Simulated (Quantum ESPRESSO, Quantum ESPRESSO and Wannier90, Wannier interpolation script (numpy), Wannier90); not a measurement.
# Hall response across a series of ordered alloys, starting from Ni

Aim: follow the Hall response as one element replaces the other on one lattice, starting from Ni.

Method: PBE, plane waves, spinors with spin–orbit coupling; Wannier interpolation, in Quantum ESPRESSO and Wannier90.

### Step 1. The structure

The structure is cubic, space group Fm-3m (No. 225). Conventional cell: a = 3.524 Å, b = 3.524 Å, c = 3.524 Å, α = 90.00°, β = 90.00°, γ = 90.00°. Ni has 12 Ni at 2.49 Å nearest. ordered fcc cell at the summed volumes of the elements.

Ordered fcc cell at the summed volumes of the elements.

 

### Step 2. Self-consistent run, Quantum ESPRESSO

Without spin–orbit coupling the anomalous Hall conductivity of a collinear magnet vanishes, so the run uses two-component states. It also sets the energy scale for the windows of the Wannier step. With the coupling on, the direction of the moments lowers the symmetry and decides which components may be finite.

Starting order: parallel moments, majority spin along (0.00, 0.00, 1.00).

File scf.in:

```
&control
  calculation = 'scf', prefix = 'w', outdir = './tmp', pseudo_dir = './pseudo'
/
&system
  ibrav = 0, nat = 1, ntyp = 1
  ecutwfc = 83
  occupations = 'smearing', smearing = 'fd', degauss = 0.003675
  nbnd = 29
  noncolin = .true., lspinorb = .true.
  starting_magnetization(1) = 0.067, angle1(1) = 0.0000, angle2(1) = 0.0000
/
&electrons
  conv_thr = 1e-09, mixing_beta = 0.4, mixing_mode = 'plain', electron_maxstep = 100
/
CELL_PARAMETERS angstrom
 0.00000000 1.76195891 1.76195891
 1.76195891 0.00000000 1.76195891
 1.76195891 1.76195891 0.00000000
ATOMIC_SPECIES
 Ni 1.0 Ni.upf
ATOMIC_POSITIONS crystal
 Ni 0.00000000 0.00000000 0.00000000
K_POINTS automatic
 10 10 10 0 0 0
```

Run with:

```sh
$ OMP_NUM_THREADS=1 mpirun -n 4 pw.x -nk 4 -in scf.in > scf.out
```

The program printed:

```text
[excerpt: banner, timings and solver notes left out]
Program PWSCF v.7.5 starts
     bravais-lattice index     =            0
     lattice parameter (alat)  =       4.7088  a.u.
     unit-cell volume          =      73.8268 (a.u.)^3
     number of atoms/cell      =            1
     number of atomic types    =            1
     number of electrons       =        18.00
     number of Kohn-Sham states=           29
[...]
Called by *egterg:
     Called by h_psi:
                                        0.00s GPU  (    1051 calls)
     General routines
     Parallel routines
=------------------------------------------------------------------------------=
   JOB DONE.
=------------------------------------------------------------------------------=
=------------------------------------------------------------------------------=
   JOB DONE.
=------------------------------------------------------------------------------=
[key lines of the parts left out:]
total magnetization       =     0.00     0.00     0.72 Bohr mag/cell
!    total energy              =    -335.53391202 Ry
the Fermi energy is    18.5039 ev
convergence has been achieved in  10 iterations
```

It took 28 s on 4 MPI ranks of Arm Neoverse V1, shared host; 1.8 min of CPU time.

This step gave:

| Quantity | Value |
| --- | --- |
| Fermi energy | 18.50 eV |
| magnetization | 0, 0, 0.72 μB |
| absolute magnetization | 0.82 μB |

The run ends ferromagnetic, in the typed pattern.

### Step 3. Non-self-consistent run

This interface needs every point of a uniform mesh, without symmetry, and many empty states for the outer window.

File nscf.in:

```
&control
  calculation = 'nscf', prefix = 'w', outdir = './tmp', pseudo_dir = './pseudo', verbosity = 'low'
/
&system
  ibrav = 0, nat = 1, ntyp = 1
  ecutwfc = 83
  occupations = 'smearing', smearing = 'fd', degauss = 0.003675
  nbnd = 46
  noncolin = .true., lspinorb = .true.
  starting_magnetization(1) = 0.067, angle1(1) = 0.0000, angle2(1) = 0.0000
  nosym = .true., noinv = .true.
/
&electrons
  conv_thr = 1e-09, mixing_beta = 0.4, mixing_mode = 'plain', electron_maxstep = 100, diago_full_acc = .true.
/
CELL_PARAMETERS angstrom
 0.00000000 1.76195891 1.76195891
 1.76195891 0.00000000 1.76195891
 1.76195891 1.76195891 0.00000000
ATOMIC_SPECIES
 Ni 1.0 Ni.upf
ATOMIC_POSITIONS crystal
 Ni 0.00000000 0.00000000 0.00000000
K_POINTS crystal
343
 0.0000000000 0.0000000000 0.0000000000 0.00291545
 0.0000000000 0.0000000000 0.1428571429 0.00291545
 0.0000000000 0.0000000000 0.2857142857 0.00291545
 ... (the rest of the uniform mesh)
```

Run with:

```sh
$ OMP_NUM_THREADS=1 mpirun -n 4 pw.x -nk 4 -in nscf.in > nscf.out
```

The program printed:

```text
[excerpt: banner, timings and solver notes left out]
[banner, memory and clock lines left out]
     bravais-lattice index     =            0
     lattice parameter (alat)  =       4.7088  a.u.
     unit-cell volume          =      73.8268 (a.u.)^3
     number of atoms/cell      =            1
     number of atomic types    =            1
     number of electrons       =        18.00
     number of Kohn-Sham states=           46
     kinetic-energy cutoff     =      83.0000  Ry
     charge density cutoff     =     332.0000  Ry
[...]
new r_m :   0.4125 (alat units)  1.9424 (a.u.) for type    1
     The potential is recalculated from file :
     ./tmp/w.save/charge-density
     Starting wfcs are   20 randomized atomic wfcs +   26 random wfcs
     Band Structure Calculation
     End of band structure calculation
     Number of k-points >= 100: set verbosity='high' to print the bands.
     the Fermi energy is    18.5333 ev
     (compare with:    18.5039 eV, computed in scf)
     XML data file, pseudopotentials, collected wavefunctions
                                        0.00s GPU  (    2200 calls)
                                        0.00s GPU  (    2200 calls)
```

Run time: 88 s. Hardware: 4 MPI ranks.

### Step 4. Overlaps, projections and spin matrices

Overlaps between neighbouring points give spreads and the position operator; the spin matrices serve the spin current.

File pw2wan.in:

```
&inputpp
  outdir = './tmp', prefix = 'w', seedname = 'w'
  write_mmn = .true., write_amn = .true., write_spn = .true., spn_formatted = .true.
/
```

Run with:

```sh
$ OMP_NUM_THREADS=1 mpirun -n 4 pw2wannier90.x -in pw2wan.in > pw2wannier90.out
```

The program printed:

```text
[excerpt: banner, timings and solver notes left out]
[banner, memory and clock lines left out]
     Reading nscf_save data
     ./tmp/w.save/
     IMPORTANT: XC functional enforced from input :
     Exchange-correlation= PBE
                           (   1   4   3   4   0   0   0)
     Any further DFT definition will be discarded
     Please, verify this is what you really want
     Reading collected, re-writing distributed wavefunctions
      Spin CASE ( non-collinear )
  Wannier mode is: standalone
  -----------------
  *** Reading nnkp
  -----------------
[...]
0.000000    0.000000    0.000000  0  1  1    1.000000
    0.000000    0.000000    0.000000  1  1  1    1.000000
[... cut ...]
  AMN calculated
  ---------------
  *** Compute  M
  ---------------
  Number of local k points =      343
     341     342     343
  MMN calculated
  ------------------
  *** Compute  Spin
  ------------------
  Number of local k points =      343
     341     342     343
  SPIN calculated
  *** Orbital terms are not computed
  *** SHC terms are not computed
  ----------------
  *** Write bands
  ----------------
  *** Plot info is not printed
  *** Parity info is not printed
  ------------
  *** Stop pp
  ------------
     Internal routines:
     Internal routines:
```

It took 30 s on 4 MPI ranks.

### Step 5. Wannier90

The subspace is chosen for smoothness across the zone with the frozen states kept; with no localisation steps the functions are the projections of the trial orbitals on that subspace.

File w.win:

```
num_wann = 18
num_bands = 38
exclude_bands = 1-8
dis_win_max = 59.9
dis_froz_max = 21.5
dis_num_iter = 40
dis_conv_tol = 1e-7
dis_mix_ratio = 0.8
num_iter = 0
conv_tol = 1e-6
conv_window = 4
num_print_cycles = 50
guiding_centres = true
spinors = true
spn_formatted = true
write_u_matrices = true
begin projections
f=0.000000,0.000000,0.000000:s;p;d
end projections
begin unit_cell_cart
ang
 0.00000000 1.76195891 1.76195891
 1.76195891 0.00000000 1.76195891
 1.76195891 1.76195891 0.00000000
end unit_cell_cart
begin atoms_frac
Ni 0.00000000 0.00000000 0.00000000
end atoms_frac
mp_grid = 7 7 7
begin kpoints
 0.0000000000 0.0000000000 0.0000000000
 0.0000000000 0.0000000000 0.1428571429
 0.0000000000 0.0000000000 0.2857142857
 ... (the rest of the uniform mesh)
end kpoints
```

Run with:

```sh
$ OMP_NUM_THREADS=1 mpirun -n 4 wannier90.x w > wannier90.out
```

The program printed:

```text
[excerpt: banners, tables of k-points and intermediate centres left out]
                                    SYSTEM
                                    ------
                              Lattice Vectors (Ang)
                    a_1     0.000000   1.761959   1.761959
                    a_2     1.761959   0.000000   1.761959
                    a_3     1.761959   1.761959   0.000000
                   Unit Cell Volume:      10.94000  (Ang^3)
                        Reciprocal-Space Vectors (Ang^-1)
                    b_1    -1.783011   1.783011   1.783011
[...]
 All done: wannier90 exiting
```

Wannier90's subspace iteration was stopped at its cap, which is common practice; the check of the interpolation is the first test of the model.

This step gave:

- gauge-invariant spread: 10.50 Å²
- diagonal spread: 3.87e-5 Å²
- off-diagonal spread: 9.609 Å²
- total spread: 20.11 Å²

Interpolated by postw90 (geninterp) along a path through the zone, the model misses the run's bands near the Fermi energy by 18 meV r.m.s. (181 meV at most).

### Step 6. Berry-phase sums

Now the model is summed over the zone. Several meshes show the convergence; the finer ones use the symmetry of the state to skip equivalent points.

A script takes Wannier90's subspace and gauge as they are, with no iterations of its own, and reads the exact spin matrices. Pairs of states closer than 0.02 eV are damped in the spin and orbital sums (the key broadening serves the optics alone). Meshes are rounded to multiples of the Wannier mesh, and the results are averaged over the point group, which imposes its zeros and equalities. Vectors are given as (σ_yz, σ_zx, σ_xy). The axis is that of the majority spin, which the programs print as a positive magnetization (up less down electrons); the magnetic moment of electrons points against their spin, so papers that count along it give the other sign.

File berry.in:

```
seed = w
model = wannier90
reduce_mesh = true
fermi_energy = 18.50387
temperature = 300
threads = 4
electrons = 10
moments = 0.000 0.000 0.764
meshes = 49 49 49  105 105 105  154 154 154
outer_window = 9.16 59.9
frozen_window = 9.16 21.5
broadening = 0.05
plane = -0.5 -0.0 -0.5  1 0 0  0 0 1
plane_points = 61
node_window = 0.2
node_mesh = 14
```

Run with:

```sh
$ python berry.py berry.in
```

The program printed:

```text
Wannier interpolation of Berry-phase quantities

 bands 38, functions 18, k-points 343 (7 7 7), neighbours 8
 states in the outer window: 22 to 36; frozen: 10 to 12
 subspace: Omega_I = 10.5012 A^2 [...]; least singular value of the projections 2.44e-01; [...]; share on the trial orbitals 0.9726
 total spread 20.1106 A^2
   n      centre (A)                     spread (A^2)
   1    0.0000    0.0000    0.0000     1.8464
   2    0.0000    0.0000    0.0000     1.8569
   3    0.0000    0.0000    0.0000     1.9030
   4    0.0000    0.0000    0.0000     1.9151
   5    0.0000    0.0000    0.0000     1.9029
   6    0.0000    0.0000    0.0000     1.9152
[...]
sums are averaged over 16 operations of the point group (8 with time reversal)
 Fermi level of the model for 10 electrons at 300 K: 18.5193 eV (+15 meV from the typed one)
 model ready after 10 s

 anomalous Hall conductivity at the Fermi level (S/cm)
   mesh            T = 0: yz          zx          xy    |  T: yz          zx          xy       seconds   points summed
   49   49   49          0.0         0.0      2496.3  |         0.0         0.0      2162.3      17.1    117649
  105  105  105          0.0         0.0      2386.3  |         0.0         0.0      2248.6      14.1     98784
  154  154  154          0.0         0.0      2436.7  |         0.0         0.0      2234.2      40.3    286062
 mesh 49 49 49: spin Hall z:xy x:yz y:zx    1263.5    2206.7    2064.6; orbital     959.6    1097.5    1082.1; Nernst   0.000   0.000   1.327
 mesh 105 105 105: spin Hall z:xy x:yz y:zx    1289.1    2201.3    2062.2; orbital     978.7    1105.6    1074.9; Nernst   0.000   0.000   2.274
 mesh 154 154 154: spin Hall z:xy x:yz y:zx    1274.0    2204.1    2065.5; orbital     975.2    1103.5    1067.0; Nernst   0.000   0.000   1.757
 largest part removed by the averaging on the shifted mesh 49 49 49 (noise of model and mesh): ahc 22, shc 29, ohc 67

 at the Fermi level, T = 300 K: states below 10.000, density of states 1.658 /eV a cell
 anomalous Nernst conductivity yz zx xy (A/(m K)):     0.000     0.000     1.757
 plasma energies xx yy zz (eV):    6.664    6.664    6.640
 spin moment of the model (muB):    0.000    0.000    0.668
 orbital moment about the atoms (muB):   0.0000   0.0000   0.0574
 spin Hall conductivity ((hbar/e) S/cm); rows current, columns field
   x         0.0        0.0        0.0
             0.0        0.0     2204.1
             0.0    -2065.5        0.0
   y         0.0        0.0    -2204.1
             0.0        0.0        0.0
          2065.5        0.0        0.0
   z         0.0     1274.0        0.0
         -1274.0        0.0        0.0
             0.0        0.0        0.0
 orbital (atom-centred) Hall conductivity ((hbar/e) S/cm); rows current, columns field
   x         0.0        0.0        0.0
             0.0        0.0     1103.5
             0.0    -1067.0        0.0
   y         0.0        0.0    -1103.5
             0.0        0.0        0.0
          1067.0        0.0        0.0
   z         0.0      975.2        0.0
          -975.2        0.0        0.0
             0.0        0.0        0.0
[...]
curvature map on 61 x 61 points: largest |Omega| x y z (A^2)      500.0      781.2      500.4

 touching points of neighbouring bands within 0.2 eV: 30 found (8 s; the search isn't exhaustive)
    k (fractional)              lower band  E-EF (eV)  Chern number
  -0.1022  -0.1022   0.2645       11      -0.030 line or unresolved
   0.4671   0.4657  -0.0672        8       0.029 line or unresolved
   0.1022   0.1022  -0.2645       11      -0.030 line or unresolved
  -0.3569  -0.3569   0.0000       11      -0.059       -1
   0.3569   0.3569   0.0000       11      -0.059       +1
  -0.3667  -0.3667  -0.2645       11      -0.030 line or unresolved
   0.3667   0.3667   0.2645       11      -0.030 line or unresolved
  -0.3667  -0.1022   0.0000       11      -0.030 line or unresolved
  -0.1022  -0.3667   0.0000       11      -0.030 line or unresolved
   0.1022   0.3667   0.0000       11      -0.030 line or unresolved
   0.3667   0.1022   0.0000       11      -0.030 line or unresolved
   0.3727   0.3727   0.0000       10      -0.031       -2
   0.4634  -0.4697  -0.0063        8       0.029 line or unresolved
  -0.4697   0.4634  -0.0063        8       0.029 line or unresolved
  -0.0492  -0.3621  -0.4113        9      -0.123 line or unresolved
  -0.3621  -0.0492  -0.4113        9      -0.123 line or unresolved
   0.4514  -0.0486  -0.5000        8       0.014       -1
  -0.0486   0.4514   0.5000        8       0.014       -1
  -0.4514   0.0486   0.5000        8       0.014       +1
   0.0486  -0.4514   0.5000        8       0.014       +1
  -0.3727  -0.3727   0.0000       10      -0.031       +2
   0.4701  -0.4631   0.0069        8       0.029 line or unresolved
  -0.4631   0.4701   0.0069        8       0.029 line or unresolved
  -0.3947  -0.0339  -0.3824        9      -0.115       -1
  -0.0339  -0.3947  -0.3824        9      -0.115       -1
   0.3584  -0.0534   0.3050        9      -0.145 line or unresolved
  -0.0534   0.3584   0.3050        9      -0.145 line or unresolved
  -0.4776  -0.4586   0.0639        8       0.030 line or unresolved
  -0.3800  -0.0049  -0.3849        8      -0.077 line or unresolved
  -0.0049  -0.3800  -0.3849        8      -0.077 line or unresolved

 done after 92 s
```

Run time: 92 s. Hardware: 4 threads; peak memory 0.38 GiB.

The model follows the run's bands within 1.5 eV of the Fermi energy to 18 meV r.m.s. and 181 meV at worst, inside the 50 and 400 meV that were set as limits.

On the meshes from coarse to fine the Hall conductivity along the spin axis at 300 K reads 2162, 2249 and 2234 S/cm. The last step changes it by under 1 %, so at the Fermi energy the sum has settled for this model.

On the meshes from coarse to fine the spin Hall component z:xy at 300 K reads 1264, 1289 and 1274 (hbar/e) S/cm. The last step changes it by about 1 %, so at the Fermi energy the sum has settled for this model.

T = 300 K, mesh [154, 154, 154]. The anomalous Hall conductivity, xy by shift of the Fermi energy, zero at the neutral filling:

shift of the Fermi energy (eV), anomalous Hall conductivity, xy (S/cm) and a bar from the least value:
```
    -1.50      -1425 #######
    -1.40       -725 ############
    -1.35       -529 #############
    -1.25       -634 ############
    -1.20       -747 ###########
    -1.10      -1170 #########
    -1.00      -1735 #####
    -0.95      -2053 ###
    -0.85      -2590 
    -0.75      -2579 
    -0.70      -2293 ##
    -0.60       -925 ##########
    -0.55       -615 ############
    -0.45       -327 ##############
    -0.35        -81 ################
    -0.30         71 #################
    -0.20        528 ###################
    -0.10       1524 ##########################
    -0.05       2123 #############################
     0.00       2234 ##############################
     0.05       1911 ############################
     0.10       1535 ##########################
     0.20       1244 ########################
     0.30        828 #####################
     0.35        632 ####################
     0.45        340 ##################
     0.55        241 ##################
     0.60        212 #################
     0.70        169 #################
     0.75        152 #################
     0.85        126 #################
     0.95        106 #################
     1.00         98 #################
     1.10         84 #################
     1.20         73 #################
     1.25         68 #################
     1.35         60 ################
     1.40         56 ################
     1.50         50 ################
```

T = 300 K, mesh [154, 154, 154]. Table of spin Hall conductivity, z:xy by shift of the Fermi energy, zero at the neutral filling:

```
shift of the Fermi energy (eV)  spin Hall conductivity, z:xy ((hbar/e) S/cm)
                         -1.50                                          -634
                         -1.35                                          -522
                         -1.20                                          -232
                         -1.05                                           0.6
                         -0.95                                           610
                         -0.80                                          1221
                         -0.65                                           367
                         -0.50                                           238
                         -0.35                                           307
                         -0.20                                           538
                         -0.05                                          1201
                          0.00                                          1274
                          0.05                                          1156
                          0.20                                           852
                          0.35                                           440
                          0.50                                           243
                          0.65                                           184
                          0.80                                           148
                          0.95                                           123
                          1.05                                           110
                          1.20                                          94.7
                          1.35                                          82.5
                          1.50                                          72.6
```

[end of part 1 of 2]

[Logs and program files are shortened in this print: banners, set-up blocks, solver, clock and traceback lines can be left out without a mark of their own.]

[Logs are printed without paths, hosts, clocks, repeated set-up lines and the standing remarks that a program may print on its own settings, such as how far it seeks lower states.]

[Hosts, paths, dates, database ids (printed as entryN), source tags and the programs' standing remarks are cut or masked in the printed files.]

[Where a cell is said to come from a database of computed structures, the database is the Materials Project.]

[Lattice constants of own cells that a recipe calls measured were typed without a cited source.]
